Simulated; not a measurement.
# Li on Mg(0001), fcc start, 2x2 cell: photoemission fingerprints

What would XPS and UPS show for Li on Mg(0001), fcc start, 2x2 cell?

Main program and level: unnamed code; DFT, PBE, plane-wave PAW, default files, scalar-relativistic.

### 1. The structure

The cell holds 4 atoms: 4 Mg. Its edges and angles: a = 3.190 Å, b = 3.190 Å, c = 22.785 Å, α = 90.0°, β = 90.0°, γ = 60.0°. It derives from Mg. Vacuum lies along c.

### 2. The clean face

The clean face is the reference for what the added atoms change.

input.yaml

```yaml
crystal:
  lattice:
    - [3.19, 0.0, 0.0]
    - [1.595, 2.7626210381, 0.0]
    - [0.0, 0.0, 22.785]
  atoms:
    - { symbol: Mg, position: [0.0, 0.0, 0.670836076] }
    - { symbol: Mg, position: [0.666666667, 0.666666667, 0.556945359] }
    - { symbol: Mg, position: [0.0, 0.0, 0.443054641] }
    - { symbol: Mg, position: [0.666666667, 0.666666667, 0.329163924] }
kpoints:
  mp_grid: { grid: [18, 18, 1] }
scf:
  occupations: { method: fermi_dirac, width: 0.05 }
  n_extra_bands: 12
hamiltonian:
  xc: pbe
  pseudopotentials: { kind: paw }
output:
  forces: true
  write_potential: true
  volumetric_format: []
  dos:
    projected: true
    de: 0.05
    e_range: [-30, 12]
    method: { smearing: { sigma: 0.1, scheme: gaussian } }
efield:
  axis: 3
  dipole_correction: true
relax:
  f_tol: 0.03
  max_steps: 50
  constraints: [{ sites: [2, 3] }]
```

Command:

```console
$ dft run input.yaml --threads 8 --pin off --max-ram 20480MiB --backend cpu --events-out ev --progress --plain --runs-dir out
```

Numbers of over 12 decimals in the logs are rounded to 6 here.

Log:

```text
scf.n_extra_bands = 12 over 20 filled bands (N_el = 40.0): the run solves 32 bands
Engine: dft, x86_64-unknown-linux-gnu
Pseudopotentials: kind: paw
Pseudopotential: Mg, paw, valence charge 10, recommended cutoff 420 eV (normal), Mg.paw
Functional definition: PBE
  parameter kappa = 0.804
  parameter beta = 0.066725
  exchange = pbe_x(kappa = kappa, mu = beta*pi^2/3)
  correlation = pbe_c(beta = beta)
Crystal: 4 atoms, lattice volume = 200.799 Å³
Basis set: ecut = 420 eV, 3977 PW (Γ), exchange–correlation on 48×48×320 points (8 copies of the dense FFT grid, shifted against one another)
Bands: 32, of which v1, the nominal top of the filled ones, is band 20 counted from 1 (19 counted from 0)
Symmetry: 6 space group operations
k-points: 37 of 324 (time reversal used)
Non-local potential: Mg, projectors of the file, l = 0: 3, l = 1: 2, l = 2: 1
PAW form: soft (Blöchl's): semilocal exchange-correlation on the pseudo side does not see the compensation charge
PAW one-centre angular grid: Mg, 110 points (default); XC on 64 Gauss nodes
Initial density: superposition of atomic densities (neutral atoms: chi_scale 0, normalization atom), corrected by the library's trained network
Initial wavefunctions: pseudopotential atomic-orbital guess
Functional: x = pbe(κ = 0.804, μ = 0.219515), c = pbe(β = 0.066725)
SCF iter   1: F=—  HF=-7694.609255 eV  |F-HF|=—  |Δ(HF+E_count)|=         —  Δρ=7.13e-4  dr2=4.73e-3  ethr=1.77e-3  p=0.000 e·Å  D=6.90e-14 V/Å  ΔV_dip=-0.00 eV  dr2_dipole=4.46e-8  V_vac-E_F(+/−)=3.83/3.83 eV  ⟨swp⟩=6.4  Hψ=6165  notcnv=0  defer=62
efield: sawtooth ramp at fractional position 0.9500 (placed from the atoms, in the widest stretch of the axis that holds none; the zero of the levels goes with the place), width 0.1000; the density the first Hamiltonian is built on has a dipole p = 0.000 e·Å; the dipole correction subtracts the counter field D = 6.90e-14 V/Å, which shifts the + side's vacuum level by -0.00 eV against the − side's; the planar-averaged density in the ramp window peaks in size at 5.0e-5 e/Å³
preconditioner: auto → LDOS  [metal: Δε(μ)=0.086 eV  Ē_g=7.186 eV  σ=0.050 eV  W_gap=0.35  n_scr=14 (ndim 8)  ℏωp=7.4 eV  f_vac=0.481  D(μ)=1.95/eV (n_scr^D=8)  β→1.0]
SCF iter   2: F=—  HF=-7694.609484 eV  |F-HF|=—  |Δ(HF+E_count)|=   2.28e-4  Δρ=2.75e-4  dr2=3.71e-4  ethr=1.18e-5  p=-0.000 e·Å  D=-3.93e-6 V/Å  ΔV_dip=0.00 eV  dr2_dipole=2.85e-8  V_vac-E_F(+/−)=3.79/3.79 eV  ⟨swp⟩=2.0  Hψ=1850  notcnv=0  defer=164
SCF iter   3: F=—  HF=-7694.609467 eV  |F-HF|=—  |Δ(HF+E_count)|=   1.61e-5  Δρ=1.05e-4  dr2=5.28e-5  ethr=9.26e-7  p=0.000 e·Å  D=2.18e-7 V/Å  ΔV_dip=-0.00 eV  dr2_dipole=3.44e-9  V_vac-E_F(+/−)=3.77/3.77 eV  ⟨swp⟩=3.0  Hψ=1891  notcnv=0  defer=164
iter 4 did not close the SCF: its close was put off for the readings that it lacked (scf_convergence_deferred on its scf_iter line)
SCF iter   4: F=-7694.609465 eV  HF=-7694.609464 eV  |F-HF|=4.17e-7  |Δ(HF+E_count)|=   3.18e-6  Δρ=1.62e-5  dr2=1.03e-6  ethr=1.32e-7  p=0.000 e·Å  D=8.18e-7 V/Å  ΔV_dip=-0.00 eV  dr2_dipole=2.40e-10  V_vac-E_F(+/−)=3.76/3.76 eV  ⟨swp⟩=3.0  Hψ=1864  notcnv=0  defer=164
iter 5 did not close the SCF: its close was put off for the readings that it lacked (scf_convergence_deferred on its scf_iter line)
SCF iter   5: F=-7694.609465 eV  HF=-7694.609465 eV  |F-HF|=2.46e-8  |Δ(HF+E_count)|=   7.02e-7  Δρ=4.33e-6  dr2=6.75e-8  ethr=2.57e-9  p=0.000 e·Å  D=1.79e-7 V/Å  ΔV_dip=-0.00 eV  dr2_dipole=3.47e-12  V_vac-E_F(+/−)=3.76/3.76 eV  ⟨swp⟩=2.1  Hψ=1616  notcnv=0  defer=164
SCF iter   6: F=-7694.609465 eV  HF=-7694.609465 eV  |F-HF|=2.17e-9  |Δ(HF+E_count)|=  2.56e-10  Δρ=1.92e-6  dr2=4.50e-9  ethr=1.69e-10  p=-0.000 e·Å  D=-4.77e-9 V/Å  ΔV_dip=0.00 eV  dr2_dipole=1.78e-12  V_vac-E_F(+/−)=3.76/3.76 eV  ⟨swp⟩=11.4  Hψ=7279  notcnv=0
SCF 1 converged in 6 iterations: F = -7694.609465 eV  dr2 = 4.50e-9
  greatest PAW one-centre occupation: 1.000 electrons in one spin orbital (limit 2), on the Mg atom at site 1 (counted from 0), in its partial waves of l = 0
relax step   1: F+E_penalty+E_count = -7694.60946500 eV  Δ(F+E_penalty+E_count) = +0.000e0 eV  max|allowed force component| = 4.974e-2 eV/Å  Δτ_max = 0.0000 Å  (6 SCF iters, dr2 threshold 2.25e-5 eV, accepted)
Initial density: handed on by an earlier stage of this run
Initial wavefunctions: those handed on with the density
iter 1 solved again at ethr=6.86e-6 eV; its pass at ethr=3.10e-3 eV (dr2=2.74e-3 eV) is discarded
SCF iter   1: F=—  HF=-7694.610401 eV  |F-HF|=—  |Δ(HF+E_count)|=         —  Δρ=2.56e-4  dr2=9.58e-4  ethr=6.86e-6  p=0.000 e·Å  D=2.41e-7 V/Å  ΔV_dip=-0.00 eV  dr2_dipole=1.75e-5  V_vac-E_F(+/−)=3.76/3.76 eV  ⟨swp⟩=2.4  Hψ=3967  notcnv=0  defer=173
efield: sawtooth ramp at fractional position 0.9500 (handed on by an earlier solve), width 0.1000; the density the first Hamiltonian is built on has a dipole p = 0.000 e·Å; the dipole correction subtracts the counter field D = 2.41e-7 V/Å, which shifts the + side's vacuum level by -0.00 eV against the − side's; the planar-averaged density in the ramp window peaks in size at 6.9e-6 e/Å³
preconditioner: auto → LDOS  [metal: Δε(μ)=0.022 eV  Ē_g=7.142 eV  σ=0.050 eV  W_gap=0.11  n_scr=14 (ndim 8)  ℏωp=7.4 eV  f_vac=0.478  D(μ)=2.05/eV (n_scr^D=8)  β→1.0]
SCF iter   2: F=—  HF=-7694.610331 eV  |F-HF|=—  |Δ(HF+E_count)|=   7.02e-5  Δρ=9.33e-5  dr2=1.14e-4  ethr=2.39e-6  p=-0.000 e·Å  D=-1.39e-4 V/Å  ΔV_dip=0.00 eV  dr2_dipole=2.04e-5  V_vac-E_F(+/−)=3.76/3.76 eV  ⟨swp⟩=1.8  Hψ=1146  notcnv=0  defer=173
SCF iter   3: F=—  HF=-7694.610330 eV  |F-HF|=—  |Δ(HF+E_count)|=   7.92e-7  Δρ=2.59e-5  dr2=5.73e-6  ethr=2.86e-7  p=0.000 e·Å  D=5.43e-5 V/Å  ΔV_dip=-0.00 eV  dr2_dipole=2.23e-8  V_vac-E_F(+/−)=3.76/3.76 eV  ⟨swp⟩=2.0  Hψ=1203  notcnv=0  defer=173
SCF iter   4: F=—  HF=-7694.610326 eV  |F-HF|=—  |Δ(HF+E_count)|=   4.62e-6  Δρ=5.63e-6  dr2=2.49e-7  ethr=1.43e-8  p=0.000 e·Å  D=1.01e-4 V/Å  ΔV_dip=-0.00 eV  dr2_dipole=2.32e-9  V_vac-E_F(+/−)=3.76/3.76 eV  ⟨swp⟩=2.0  Hψ=1154  notcnv=0  defer=173
SCF iter   5: F=-7694.610326 eV  HF=-7694.610326 eV  |F-HF|=3.85e-9  |Δ(HF+E_count)|=   4.16e-8  Δρ=1.44e-6  dr2=7.46e-9  ethr=2.50e-10  p=0.000 e·Å  D=1.30e-4 V/Å  ΔV_dip=-0.00 eV  dr2_dipole=9.58e-10  V_vac-E_F(+/−)=3.76/3.76 eV  ⟨swp⟩=13.9  Hψ=7284  notcnv=0
SCF 2 converged in 5 iterations: F = -7694.610326 eV  dr2 = 7.46e-9
  greatest PAW one-centre occupation: 1.000 electrons in one spin orbital (limit 2), on the Mg atom at site 2 (counted from 0), in its partial waves of l = 0
relax step   2: F+E_penalty+E_count = -7694.61032568 eV  Δ(F+E_penalty+E_count) = -8.607e-4 eV  max|allowed force component| = 1.373e-2 eV/Å  Δτ_max = 0.0300 Å  (5 SCF iters, accepted)
NSCF: frozen V_eff on 37 k-points
the band table was solved once a step of the walk had ended and its energy, with any forces and stress, was formed, with the checks that follow a solve (6766 applications of the Hamiltonian). They found nothing against the state; the energy, forces and stress were not computed again (output.eigenvalues in the input reference)
WARN: The output density's exchange-correlation potential varies sharply where the density is thin. Do not read a vacuum level from v_tot or v_xc, or from such a field of the output density. On a cell that repeats whose density bears no net charge and no dipole along the vacuum's axis use v_es (v_loc + v_h of the components); under efield.dipole_correction with no amplitude use v_es + v_field, which holds any externa [...]
SCF converged after 5 iterations
Free energy (F): -7694.610326 eV
Harris-Foulkes:  -7694.610326 eV  (|F-HF|=3.85e-9)
Internal energy: -7694.593863 eV  (E = F + TS)
E sigma→0 (E₀):  -7694.602094 eV
Entropy (-TS):   -0.016463 eV (-4.116 meV/atom)
Fermi energy:    0.592899 eV
Dipole field:    D = 0.000172 V/Å  (p = 0.000190 e·Å, saw-weighted, corrected)
Work function:   Φ+ = 3.7569 eV   Φ− = 3.7608 eV
Levels:          The Fermi level and band energies are counted from a zero that moves with the ramp; work functions are not
--- Per-component energies (eV) ---
  E_band       = -1631.482534
  E_kinetic    = 297.877345
  E_local      = -25631.497654  (includes V_loc(G=0)·N_el)
  E_nonlocal   = 383.031333
  E_hartree    = 11788.987781
  E_xc         = -112.358809
  E_vxc        = -144.879235  (∫ρ·V_xc dr)
  E_paw        = -1170.506755  (= ΣΔE_a)
  E_vpaw       = -113.982694  (= ΣTr[D̂ρ^β])
  E_aug_tail   = -0.000014  (compensation charges beyond the density's cutoff)
  E_efield     = 0.000000  (sawtooth field / dipole correction)
  E_vefield    = -0.000057  (∫n·V_field dr)
  E_ewald      = 6749.872910
  E_smearing   = -0.016463  (= −TS)
  E_closure    = -0.000000  (closes the sum)
  Σ components = -7694.610326   (vs F -7694.610326, Δ=0.00e0)
--- Forces (eV/Å), atoms counted from 1 ---
  atom   1  Mg     0.00000000    -0.00000000     0.01373064
  atom   2  Mg    -0.00000000     0.00000000    -0.01101544
  atom   3  Mg     0.00000000     0.00000000     0.04485264
  atom   4  Mg    -0.00000000     0.00000000    -0.04757124
  max |Σ_I F_I| component: 3.39e-6 eV/Å
--- Band table (eV; the first three rows and the last of 37) ---
  k-point 0: bands = [... 16 lower, -6.0067, -5.2160, -3.9274, -2.1723, -0.4125, 1.7848, 3.3578, 4.3668, ... 8 higher]
  k-point 1: bands = [... 16 lower, -5.9456, -5.1553, -3.8673, -2.1125, -0.3558, 1.8422, 3.4164, 4.4257, ... 8 higher]
  k-point 2: bands = [... 16 lower, -5.7626, -4.9735, -3.6872, -1.9334, -0.1855, 2.0136, 3.5914, 4.6018, ... 8 higher]
  k-point 36: bands = [... 16 lower, 0.2973, 0.3234, 0.3321, 1.0002, 1.0056, 1.0143, 2.1722, 2.8225, ... 8 higher]
--- Relaxed structure (2 steps of the walk, 2 accepted, 0 SCFs on fresh bases) ---
  F+E_penalty+E_count = -7694.61032568 eV   max|allowed force component| = 1.373e-2 eV/Å
  atoms:
    - { symbol: Mg, position: [0, 0, 0.672154] }
    - { symbol: Mg, position: [0.666667, 0.666667, 0.557087] }
    - { symbol: Mg, position: [0.0, 0.0, 0.443054641] }
    - { symbol: Mg, position: [0.666667, 0.666667, 0.329163924] }
```

Wall time 4.9 s (8 threads of Intel Xeon at 2.60GHz (Ice Lake), shared host); peak memory 0.77 GiB; 27 s of CPU time.

The steps of the relaxation:

| step | energy less that of the first step (eV) | largest force component (eV/Å) |
| --- | --- | --- |
| 1 | 0.0000 | 0.0497 |
| 2 | -0.0009 | 0.0137 |

Forces are held to the 6 operations that the run works with; a distortion that breaks them can't arise in this run.

The atoms that moved most (Å):

```
atom     dx     dy     dz  length
 Mg1  0.000  0.000  0.030   0.030
```

Final coordinates:

```xyz
4
Lattice="3.1900 0.0000 0.0000 1.5950 2.7626 0.0000 0.0000 0.0000 22.7850" Properties=species:S:1:pos:R:3
Mg    0.0000    0.0000   15.3150
Mg    3.1900    1.8417   12.6932
Mg    0.0000    0.0000   10.0950
Mg    3.1900    1.8417    7.5000
```

This step gave:

| Property | Result |
| --- | --- |
| free energy | -7694.6103 eV |
| energy at zero smearing | -7694.6021 eV |
| smearing term TS | 0.01646 eV |
| Fermi energy | 0.5929 eV |
| symmetry operations | 6 |
| zero of energy | Fermi level |
| share of occupied states in no projected shell | 0.2668 of the occupied states in the window |
| DOS at the Fermi level | 2.031 states/eV/cell |
| work function, upper face | 3.757 eV |
| work function, lower face | 3.760 eV |

The planar mean, electrostatic potential oscillates, so the rows of the table below give means over windows of 1 Å about each position, cut where the curve ends. Its maxima inside the range that stand out by 2 % of the span (Å: eV): 8.8: 0.937, 11.4: 0.989, 14.0: 1.01. Its minima: 7.5: -11.8, 10.1: -11.8, 12.7: -11.8, 15.4: -11.8.

From the Fermi level. Table of planar mean, electrostatic potential by z; means over each step:

```
z (Å)  planar mean, electrostatic potential (eV)
    0                                       3.76
    1                                       3.76
    2                                       3.76
    3                                       3.76
    4                                       3.74
    5                                       3.58
    6                                       2.24
    7                                      -5.64
    8                                      -5.54
    9                                     -0.170
   10                                      -8.98
   11                                      -1.23
   12                                      -3.26
   13                                      -7.61
   14                                      0.309
   15                                      -7.57
   16                                      -3.40
   17                                       2.72
   18                                       3.64
   19                                       3.75
   20                                       3.76
   21                                       3.76
   22                                       3.76
```

The spectra weight each projected shell by its atomic cross section (Dirac–Hartree–Slater) and angular factor, for unpolarised light with the analyser at 45° from the beam. Broadening, on top of any smearing of the DOS itself: a Gaussian of 0.6 eV and a Lorentzian of 0.05 eV plus 0.08 times the binding energy (full widths), Fermi edge at 300 K. Each atom is damped by exp[−depth/(λ cos θ)], θ = 0° from the normal, λ from the universal curve. Curves are cut 10 eV under the photon energy, above any shell that the free atom's threshold puts out of reach, or at the lower edge of the window: 8.3 eV at 21.2 eV, 8.3 eV at 60 eV, 8.3 eV at 1486.7 eV and 8.3 eV at 5414.7 eV. Dipole terms alone, which is rough above 3 keV; no background, satellites or final-state effects.

Share of each shell in the spectrum's area (%), by photon energy:

| shell | 21.2 eV | 60 eV | 1486.7 eV | 5414.7 eV |
| --- | --- | --- | --- | --- |
| Mg 3s | 86.5 | 80.4 | 97.0 | 99.0 |
| Mg 3p* | 13.5 | 19.6 | 2.9 | 1.0 |

Cross sections used, in Mb an electron:

```csv
shell,21.2 eV,60 eV,1486.7 eV,5414.7 eV
Mg 3s,0.12,0.058,1.8e-4,6.3e-6
Mg 3p*,0.039,0.035,1.3e-5,1.3e-7
```

At the Fermi level the DOS is 2.03 states/eV a cell.

(Part 1 of 4 ends here.)

[Logs are printed without paths, hosts, clocks, repeated set-up lines and the standing remarks that a program may print on its own settings, such as how far it seeks lower states.]

[Hosts, paths, dates, database ids (printed as entryN), source tags and the programs' standing remarks are cut or masked in the printed files.]

[Maps of the electrostatic potential energy from the program leave out the sawtooth potential of an applied field or a dipole correction, so their vacuum need not be flat; work functions include it.]
